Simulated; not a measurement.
# Stack of 1T-HgClBr under 1T-NiS2, shifted by two thirds of the diagonal in a perpendicular field, part 2 of 3

Aim: how the stack of 1T-HgClBr under 1T-NiS2, shifted by two thirds of the diagonal screens a field along its normal, and what the field does to its bands. A positive field points along +c.

Plane-wave DFT, PBE-D3(BJ), built-in PAW.

So far. Step 2 (Relaxation): The lattice constant a goes from 3.334 to 3.536 Å.

## (3) Single point, field 0, start network

A sawtooth potential applies the field, turning back in the middle of the vacuum. With the dipole correction the typed value is the field outside the slab. The induced dipole is small, so the SCF threshold is tight.

The cell differs from the one that the last finished run ended in (c 46.814 → 27.164 Å).

The input, input.yaml:

```yaml
crystal:
  lattice:
    - [3.5364477221, 0.0, 0.0]
    - [-1.768223861, 3.0626535665, 0.0]
    - [0.0, 0.0, 27.163795439]
  atoms:
    - { symbol: Br, position: [0.6666666667, 0.3333333333, 0.3313233609] }
    - { symbol: Hg, position: [0.0, 0.0, 0.4009185597] }
    - { symbol: Cl, position: [0.3333333333, 0.6666666667, 0.4643969197] }
    - { symbol: S, position: [0.3333333333, 0.6666666667, 0.589126762] }
    - { symbol: Ni, position: [0.6666666667, 0.3333333333, 0.628776183] }
    - { symbol: S, position: [0.0, 0.0, 0.6686766391] }
kpoints:
  mp_grid: { grid: [18, 18, 1] }
  band_path:
    path: [[0, 0, 0], [0.5, 0, 0], [0.33333333, 0.33333333, 0], [0, 0, 0]]
    npoints: 16
hamiltonian:
  xc: pbe
  dispersion: d3bj
scf:
  occupations: { method: fermi_dirac, width: 0.02585 }
  convergence: { dr2_threshold: 1.0e-10 }
efield:
  axis: 3
  dipole_correction: true
  ramp_position: 0.97
  ramp_width: 0.06
  amplitude: 0
output:
  dos: { projected: true, e_range: [-6, 5] }
  bader: true
  write_potential: true
  write_density: true
  volumetric_format: npy
  elf: true
```

On the command line:

```sh
dft run input.yaml --threads 4 --pin off --max-ram 6144MiB --backend cpu --events-out ev --progress --plain --runs-dir out
```

Numbers of over 12 decimals in the logs are rounded to 6 here.

What it wrote:

```text
[...]
Crystal: 6 atoms, lattice volume = 294.209 Å³
Basis set: ecut = 420 eV, 5689 PW (Γ)
Bands: 39, of which v1, the nominal top of the filled ones, is band 32 counted from 1 (31 counted from 0)
Symmetry: 6 space group operations
[...]
k-points: 37 of 324 (time reversal used)
[...]
SCF iter   1: F=—  HF=-25322.868063 eV  |F-HF|=—  |Δ(HF+E_count)|=         —  Δρ=3.51e-3  dr2=6.90e-2  ethr=1.77e-3  p=-0.023 e·Å  D=-1.45e-2 V/Å  ΔV_dip=0.39 eV  dr2_dipole=4.37e-5  V_vac-E_F(+/−)=5.63/5.24 eV  ⟨swp⟩=13.1  Hψ=8249  notcnv=0
efield: sawtooth ramp at fractional position 0.9700 (set: `efield.ramp_position`, or a place that a band, a saddle search or an elastic batch's reference lends), width 0.0600; the density the first Hamiltonian is built on has a dipole p = -0.023 e·Å; the dipole correction subtracts the counter field D = -1.45e-2 V/Å, which shifts the + side's vacuum level by +0.39 eV against the − side's; the planar-averaged density in the ramp window peaks in size at 1.3e-5 e/Å³
[...]
SCF iter   2: F=—  HF=-25322.874929 eV  |F-HF|=—  |Δ(HF+E_count)|=   6.87e-3  Δρ=7.47e-3  dr2=1.40e-1  ethr=1.08e-4  p=-0.022 e·Å  D=-1.35e-2 V/Å  ΔV_dip=0.37 eV  dr2_dipole=9.90e-7  V_vac-E_F(+/−)=5.73/5.36 eV  ⟨swp⟩=3.1  Hψ=2717  notcnv=0  defer=66
[...]
SCF iter  13: F=-25322.863248 eV  HF=-25322.863248 eV  |F-HF|=2.55e-11  |Δ(HF+E_count)|=  7.28e-12  Δρ=5.98e-8  dr2=3.55e-11  ethr=1.00e-12  p=-0.023 e·Å  D=-1.44e-2 V/Å  ΔV_dip=0.39 eV  dr2_dipole=8.51e-13  V_vac-E_F(+/−)=5.61/5.22 eV  ⟨swp⟩=1.3  Hψ=3009  notcnv=0
SCF 1 converged in 13 iterations: F = -25322.863248 eV  dr2 = 3.55e-11
[...]
NSCF: frozen V_eff on 49 k-points
efield: sawtooth ramp at fractional position 0.9700 (kept from the solve that this one continues, or follows in the run), width 0.0600; the density the first Hamiltonian is built on has a dipole p = -0.023 e·Å; the dipole correction subtracts the counter field D = -1.44e-2 V/Å, which shifts the + side's vacuum level by +0.39 eV against the − side's; the planar-averaged density in the ramp window peaks in size at 1.1e-5 e/Å³
[...]
SCF converged after 13 iterations
Free energy (F): -25322.863248 eV
[...]
Internal energy: -25322.863217 eV  (E = F + TS)
E sigma→0 (E₀):  -25322.863233 eV
Entropy (-TS):   -0.000031 eV (-0.005 meV/atom)
Fermi energy:    0.305159 eV
Dipole field:    D = -0.014407 V/Å  (p = -0.023424 e·Å, saw-weighted, corrected)
Work function:   Φ+ = 5.6136 eV   Φ− = 5.2222 eV
Levels:          The Fermi level and band energies are counted from a zero that moves with the ramp; work functions are not
[...]
--- Band table (eV; the first three rows and the last of 37) ---
  k-point 0: bands = [... 28 lower, -0.6294, -0.4474, -0.3849, -0.3849, 1.1622, 1.4726, 1.4726, 4.8412, ... 3 higher]
  k-point 1: bands = [... 28 lower, -0.6552, -0.4662, -0.4214, -0.3781, 1.2514, 1.3749, 1.4668, 4.9635, ... 3 higher]
  k-point 2: bands = [... 28 lower, -0.7258, -0.6060, -0.5320, -0.2117, 1.0799, 1.4578, 1.4741, 5.2217, ... 3 higher]
  k-point 36: bands = [... 28 lower, -1.9351, -1.7421, -1.3253, -1.2739, 0.9741, 0.9993, 1.5856, 5.0812, ... 3 higher]
--- Bader charges: 6 sites ---
  site symbol  charge [e]  shift [e]
     0     Br     -0.3196     0.0000
     1     Hg      0.7281     0.0004
     2     Cl     -0.4171     0.0003
     3      S     -0.3168     0.0005
     4     Ni      0.6550     0.0010
     5      S     -0.3297     0.0005
  estimated error of the sums over rays = 3.0e-4 e
```

The job ended after 18 s (4 threads of Intel Xeon 6975P-C (Granite Rapids), shared host; peak memory 0.93 GiB).

Reading the cycles: dr2 is the Hartree energy of the density residual (eV), the measure of convergence; HF is the Harris–Foulkes estimate of the energy, which meets the free energy F at convergence.

Numbers from this step:

- dipole along the normal: -0.02342 e·Å
- gap along the path: 0.3374 eV
- smallest direct gap along the path: 0.3762 eV
- step between the vacuum levels: 0.3914 eV
- ionisation energy, upper face: 5.788 eV
- electron affinity, upper face: 5.451 eV
- ionisation energy, lower face: 5.397 eV
- gap, the smaller of path and mesh: 0.3374 eV

Running mean over a fixed 2.7 Å (it still follows the layers) of the planar mean; the ramp of the sawtooth is left out. The electron's electrostatic potential energy less the Fermi level by z:

| z (Å) | electron's electrostatic potential energy less the Fermi level (eV) |
| --- | --- |
| 3.5 | 5.22 |
| 4.0 | 5.22 |
| 4.5 | 5.22 |
| 5.0 | 5.22 |
| 5.5 | 5.22 |
| 6.0 | 5.19 |
| 6.5 | 5.08 |
| 7.0 | 4.48 |
| 7.5 | 2.34 |
| 8.0 | -0.524 |
| 8.5 | -2.33 |
| 9.0 | -3.85 |
| 9.5 | -6.24 |
| 10.0 | -7.56 |
| 10.5 | -6.56 |
| 11.0 | -5.84 |
| 11.5 | -6.50 |
| 12.0 | -5.45 |
| 12.5 | -2.78 |
| 13.0 | -0.521 |
| 13.5 | 0.879 |
| 14.0 | 2.40 |
| 14.5 | 2.51 |
| 15.0 | 0.861 |
| 15.5 | -1.74 |
| 16.0 | -4.58 |
| 16.5 | -6.95 |
| 17.0 | -8.00 |
| 17.5 | -7.48 |
| 18.0 | -5.41 |
| 18.5 | -2.61 |
| 19.0 | 0.182 |
| 19.5 | 2.59 |
| 20.0 | 4.52 |
| 20.5 | 5.38 |
| 21.0 | 5.56 |
| 21.5 | 5.60 |
| 22.0 | 5.61 |
| 22.5 | 5.61 |
| 23.0 | 5.61 |
| 23.5 | 5.61 |
| 24.0 | 5.61 |

The density of states has structure finer than the step of the table below, so its rows give means over 0.25 eV, whole bins alone (the curve runs from -6 to 2.16 eV). Peaks (eV: height): -5.920: 14.2, -3.080: 15.0, -2.250: 24.9, -2.200: 20.8, -2.060: 11.8, -1.810: 11.6, -1.700: 11.2.

The density of states by energy, zero at the Fermi level of the run, which the smearing sets inside the gap; means over each step:

| energy (eV) | density of states (states/eV a cell) |
| --- | --- |
| -5.75 | 3.44 |
| -5.50 | 2.47 |
| -5.25 | 3.79 |
| -5.00 | 3.37 |
| -4.75 | 4.80 |
| -4.50 | 8.14 |
| -4.25 | 4.56 |
| -4.00 | 3.66 |
| -3.75 | 5.72 |
| -3.50 | 6.29 |
| -3.25 | 7.08 |
| -3.00 | 7.39 |
| -2.75 | 3.80 |
| -2.50 | 4.29 |
| -2.25 | 13.4 |
| -2.00 | 6.80 |
| -1.75 | 8.07 |
| -1.50 | 6.47 |
| -1.25 | 4.54 |
| -1.00 | 3.26 |
| -0.75 | 1.79 |
| -0.50 | 1.27 |
| -0.25 | 1.87 |
| 0.00 | 0 |
| 0.25 | 0.889 |
| 0.50 | 3.54 |
| 0.75 | 5.44 |
| 1.00 | 5.49 |
| 1.25 | 6.07 |
| 1.50 | 2.91 |
| 1.75 | 0 |

Projected DOS per atom over height of the atomic layer and energy from the Fermi level. Layers: Br Hg Cl S Ni S from below.

Ten even steps from '_' (0.00 states/eV) to '@' (5.25 states/eV), each cell a mean:
```
____________
__..________
..--........
______::::::
______::::::
____________
______..__..
______..__..
..____......
::____..--..
--__....++..
--..--__@@__
::__::__--__
..__--__::__
..__::::++::
::__--......
..__::__..__
..__..::--::
..____--::::
__..__......
__..________
..::....__..
```
Columns: height of the atomic layer (Å) from 9 to 18.2 (not evenly spaced); rows upwards: energy from the Fermi level (eV) from -5.96 to 2.14.

Electronic bands along the path, in eV, zero at the Fermi level of the run, which the smearing sets inside the gap:

| point | band 29 | band 30 | band 31 | band 32 | band 33 | band 34 | band 35 | band 36 |
| --- | --- | --- | --- | --- | --- | --- | --- | --- |
| Γ | -0.93 | -0.75 | -0.69 | -0.69 | 0.86 | 1.17 | 1.17 | 4.54 |
| halfway | -1.39 | -1.35 | -1.28 | -0.35 | 0.22 | 1.19 | 1.47 | 5.07 |
| M | -2.07 | -1.85 | -1.53 | -1.50 | 0.69 | 0.93 | 1.29 | 3.61 |
| halfway | -2.16 | -1.99 | -1.61 | -1.53 | 0.79 | 0.83 | 1.15 | 4.05 |
| K | -2.24 | -2.05 | -1.63 | -1.58 | 0.67 | 0.69 | 1.28 | 4.78 |
| halfway | -1.69 | -1.60 | -1.41 | -0.36 | 0.59 | 0.67 | 1.55 | 5.32 |
| Γ | -0.93 | -0.75 | -0.69 | -0.69 | 0.86 | 1.17 | 1.17 | 4.54 |

Electrostatic potential energy in the ca plane at fractional y = 0.000, with atoms of Hg and S within 0.2 Å of it. With pseudopotentials it is smooth inside the atoms' cores, unlike the true potential.

Values in eV, 5 rows by 16 columns, each cell a mean:
```
  6   6   6   6   5   4 -15 -37  -8   5   6   5   4  -1 -30 -11
  6   6   6   6   4   1   0  -7   1   3   5   4   1   0  -2   3
  6   6   6   5   3  -2   1   2   1   1   5   4  -2  -3   2   5
  6   6   6   6   5   2  -3 -16   0   4   5   5   2   0  -8   1
  6   6   6   6   5   4 -19 -39 -11   5   6   5   4  -2 -33 -15
```
Columns run along c (16.0 Å, from fractional 0.14 to 0.73 of the cell; values clipped at the 3rd and 97th percentile), rows up along a (3.5 Å). Atoms in or near the plane, at fractional coordinates: Hg at (0.40, 0.00), S at (0.67, 0.00).

Valence density in the ca plane at fractional y = 0.000, with atoms of Hg and S within 0.2 Å of it. It is the smooth field of the valence electrons, not physical close to the nuclei.

Ten steps, logarithmic in the rise over the least value, from '0' (0 e/Å³) to '9' (15 e/Å³), each cell a mean:
```
00114799852100000000000134434320000000000000
01112567531110000000011123443210000000000000
12221233221211000001122222222100000000000000
22221111112221100011233222111000000000000000
23321111112322100012233322110000000000000000
22221122112221000001222222211000000000000000
11112355421110000000111123333200000000000000
00113688742100000000001124444310000000000000
00014799852000000000000134324320000000000000
```
Columns run along c (16.0 Å, from fractional 0.31 to 0.90 of the cell), rows up along a (3.5 Å). Atoms in or near the plane, at fractional coordinates: Hg at (0.40, 0.00), S at (0.67, 0.00).

ELF in the ca plane at fractional y = 0.000, with atoms of Hg and S within 0.2 Å of it. It is the smooth field of the valence electrons, not physical close to the nuclei.

Ten even steps from '0' (0.00) to '9' (0.92), each cell a mean:
```
00000000000000001246654210000000000026843799
00000000000012222234543112100000111114888998
00000000000246775222321256531002455422467765
00000000001478887421112688862014788631122210
00000000002478998521013688862015788731111100
00000000001367886311212477751003677531245432
00000000000124543223432134320001233223688887
00000000000000111245553110000000000015876899
00000000000000001356764210000000000026720699
```
Columns run along c (16.0 Å, from fractional 0.14 to 0.73 of the cell), rows up along a (3.5 Å). Atoms in or near the plane, at fractional coordinates: Hg at (0.40, 0.00), S at (0.67, 0.00).

The gap is 0.34 eV, with the valence edge 5.79 eV and the conduction edge 5.45 eV under the upper vacuum level. Spin-orbit coupling, left out in this run, matters for the bands of elements this heavy.

## (4) Atoms held, field 0.1 V/Å

input.yaml, as its differences from that of step 3:

```diff
@@ -26,8 +26,6 @@
   dipole_correction: true
-  ramp_position: 0.97
-  ramp_width: 0.06
-  amplitude: 0
+  ramp_position: 0.954
+  ramp_width: 0.0865
+  amplitude: 0.1
 output:
-  dos: { projected: true, e_range: [-6, 5] }
-  bader: true
   write_potential: true
@@ -35,2 +33 @@
   volumetric_format: npy
-  elf: true
```

What it wrote:

```text
[...]
Crystal: 6 atoms, lattice volume = 294.209 Å³
Basis set: ecut = 420 eV, 5689 PW (Γ)
Bands: 39, of which v1, the nominal top of the filled ones, is band 32 counted from 1 (31 counted from 0)
Symmetry: 6 space group operations
[...]
k-points: 37 of 324 (time reversal used)
[...]
k-point 0: bands = [... 28 lower, -0.6839, -0.3860, -0.3205, -0.3205, 1.1177, 1.5371, 1.5371, 4.6790, ... 3 higher]
  k-point 1: bands = [... 28 lower, -0.7097, -0.4010, -0.3570, -0.3173, 1.2101, 1.4362, 1.5313, 4.7698, ... 3 higher]
  k-point 2: bands = [... 28 lower, -0.7802, -0.5411, -0.4677, -0.1498, 1.1423, 1.4315, 1.5224, 4.9652, ... 3 higher]
  k-point 36: bands = [... 28 lower, -1.8724, -1.7905, -1.2583, -1.2161, 1.0359, 1.0646, 1.5439, 5.0335, ... 3 higher]
[key lines of the parts left out:]
SCF converged after 16 iterations
Free energy (F): -25322.863917 eV
Fermi energy:    0.368939 eV
Dipole field:    D = 0.022670 V/Å  (p = 0.036860 e·Å, saw-weighted, corrected)
```

It took 12 s on 4 threads; peak memory 0.95 GiB; 47 s of CPU time.

The dipole is 0.0369 e·Å, 0.0603 e·Å from its value without field, and the gap 0.338 eV.

## (5) Single point, field -0.1 V/Å

input.yaml, as its differences from that of step 4:

```diff
@@ -28,3 +28,3 @@
   ramp_width: 0.0865
-  amplitude: 0.1
+  amplitude: -0.1
 output:
```

What it wrote:

```text
[...]
Crystal: 6 atoms, lattice volume = 294.209 Å³
Basis set: ecut = 420 eV, 5689 PW (Γ)
Bands: 39, of which v1, the nominal top of the filled ones, is band 32 counted from 1 (31 counted from 0)
Symmetry: 6 space group operations
[...]
k-points: 37 of 324 (time reversal used)
[...]
k-point 0: bands = [... 28 lower, -0.5717, -0.5094, -0.4498, -0.4498, 1.2099, 1.4074, 1.4074, 4.9434, ... 3 higher]
  k-point 1: bands = [... 28 lower, -0.5975, -0.5326, -0.4862, -0.4392, 1.2758, 1.3332, 1.4015, 5.0738, ... 3 higher]
  k-point 2: bands = [... 28 lower, -0.6718, -0.6688, -0.5962, -0.2742, 1.0158, 1.3925, 1.5208, 5.2675, ... 3 higher]
  k-point 36: bands = [... 28 lower, -1.9995, -1.6886, -1.3929, -1.3311, 0.9108, 0.9334, 1.6314, 5.1320, ... 3 higher]
[key lines of the parts left out:]
SCF converged after 16 iterations
Free energy (F): -25322.868595 eV
Fermi energy:    0.240718 eV
Dipole field:    D = -0.051338 V/Å  (p = -0.083471 e·Å, saw-weighted, corrected)
```

Elapsed: 12 s, on 4 threads; peak memory 0.94 GiB; 46 s of CPU time.

The dipole is -0.0835 e·Å, -0.0600 e·Å from its value without field, and the gap 0.337 eV.

## (6) Atoms held, field 0.2 V/Å

input.yaml, as its differences from that of step 5:

```diff
@@ -28,3 +28,3 @@
   ramp_width: 0.0865
-  amplitude: -0.1
+  amplitude: 0.2
 output:
```

What it wrote:

```text
[...]
Crystal: 6 atoms, lattice volume = 294.209 Å³
Basis set: ecut = 420 eV, 5689 PW (Γ)
Bands: 39, of which v1, the nominal top of the filled ones, is band 32 counted from 1 (31 counted from 0)
Symmetry: 6 space group operations
[...]
k-points: 37 of 324 (time reversal used)
[...]
k-point 0: bands = [... 28 lower, -0.7377, -0.3292, -0.2605, -0.2605, 1.0737, 1.5972, 1.5972, 4.4213, ... 3 higher]
  k-point 1: bands = [... 28 lower, -0.7635, -0.3408, -0.2971, -0.2604, 1.1669, 1.4951, 1.5914, 4.4853, ... 3 higher]
  k-point 2: bands = [... 28 lower, -0.8338, -0.4809, -0.4078, -0.0922, 1.1978, 1.3916, 1.5825, 4.6453, ... 3 higher]
  k-point 36: bands = [... 28 lower, -1.8474, -1.8041, -1.1958, -1.1618, 1.0920, 1.1255, 1.5039, 4.9861, ... 3 higher]
[key lines of the parts left out:]
SCF converged after 16 iterations
Free energy (F): -25322.870631 eV
Fermi energy:    0.428284 eV
Dipole field:    D = 0.059948 V/Å  (p = 0.097469 e·Å, saw-weighted, corrected)
```

Run time: 12 s. Hardware: 4 threads; peak memory 0.94 GiB; 46 s of CPU time.

The dipole is 0.0975 e·Å, 0.121 e·Å from its value without field, and the gap 0.339 eV.

## (7) Single point, field -0.2 V/Å

input.yaml, as its differences from that of step 6:

```diff
@@ -28,3 +28,3 @@
   ramp_width: 0.0865
-  amplitude: 0.2
+  amplitude: -0.2
 output:
```

What it wrote:

```text
[...]
Crystal: 6 atoms, lattice volume = 294.209 Å³
Basis set: ecut = 420 eV, 5689 PW (Γ)
Bands: 39, of which v1, the nominal top of the filled ones, is band 32 counted from 1 (31 counted from 0)
Symmetry: 6 space group operations
[...]
k-points: 37 of 324 (time reversal used)
[...]
k-point 0: bands = [... 28 lower, -0.5280, -0.5280, -0.5042, -0.5042, 1.2571, 1.3388, 1.3388, 4.7170, ... 3 higher]
  k-point 1: bands = [... 28 lower, -0.6023, -0.5616, -0.5329, -0.5030, 1.2274, 1.3329, 1.3602, 4.7744, ... 3 higher]
  k-point 2: bands = [... 28 lower, -0.7412, -0.6687, -0.6070, -0.3398, 0.9479, 1.3238, 1.5675, 4.9315, ... 3 higher]
  k-point 36: bands = [... 28 lower, -2.0429, -1.6350, -1.4639, -1.3899, 0.8436, 0.8641, 1.6772, 5.1821, ... 3 higher]
[key lines of the parts left out:]
SCF converged after 16 iterations
Free energy (F): -25322.879937 eV
Fermi energy:    0.172946 eV
Dipole field:    D = -0.088164 V/Å  (p = -0.143346 e·Å, saw-weighted, corrected)
```

It took 12 s on 4 threads; peak memory 0.94 GiB.

The dipole is -0.143 e·Å, -0.120 e·Å from its value without field, and the gap 0.336 eV.

## (8) Atoms held, field 0.35 V/Å

input.yaml, as its differences from that of step 7:

```diff
@@ -26,6 +26,8 @@
   dipole_correction: true
-  ramp_position: 0.954
-  ramp_width: 0.0865
-  amplitude: -0.2
+  ramp_position: 0.9324
+  ramp_width: 0.1296
+  amplitude: 0.35
 output:
+  dos: { projected: true, e_range: [-6, 5] }
+  bader: true
   write_potential: true
@@ -33 +35,2 @@
   volumetric_format: npy
+  elf: true
```

What it wrote:

```text
[...]
Crystal: 6 atoms, lattice volume = 294.209 Å³
Basis set: ecut = 420 eV, 5689 PW (Γ)
Bands: 39, of which v1, the nominal top of the filled ones, is band 32 counted from 1 (31 counted from 0)
Symmetry: 6 space group operations
[...]
k-points: 37 of 324 (time reversal used)
[...]
k-point 36: bands = [... 28 lower, -1.9079, -1.7257, -1.1091, -1.0859, 1.1645, 1.2099, 1.4526, 4.9187, ... 3 higher]
--- Bader charges: 6 sites ---
  site symbol  charge [e]  shift [e]
     0     Br     -0.3366     0.0000
     1     Hg      0.7269     0.0004
     2     Cl     -0.4096     0.0003
     3      S     -0.3273     0.0005
     4     Ni      0.6549     0.0010
     5      S     -0.3083     0.0005
  estimated error of the sums over rays = 3.8e-4 e
[key lines of the parts left out:]
SCF converged after 17 iterations
Free energy (F): -25322.892115 eV
Fermi energy:    0.510310 eV
Dipole field:    D = 0.116328 V/Å  (p = 0.189138 e·Å, saw-weighted, corrected)
```

It took 19 s on 4 threads; peak memory 0.94 GiB; 73 s of CPU time.

The dipole is 0.189 e·Å, 0.213 e·Å from its value without field, and the gap 0.341 eV.

(Part 2 of 3 ends here.)

[Logs are printed without paths, hosts, clocks, repeated set-up lines and the standing remarks that a program may print on its own settings, such as how far it seeks lower states.]

[Hosts, paths, dates, database ids (printed as entryN), source tags and the programs' standing remarks are cut or masked in the printed files.]

[Maps of the electrostatic potential energy from the program leave out the sawtooth potential of an applied field or a dipole correction, so their vacuum need not be flat; planar profiles and work functions include it.]
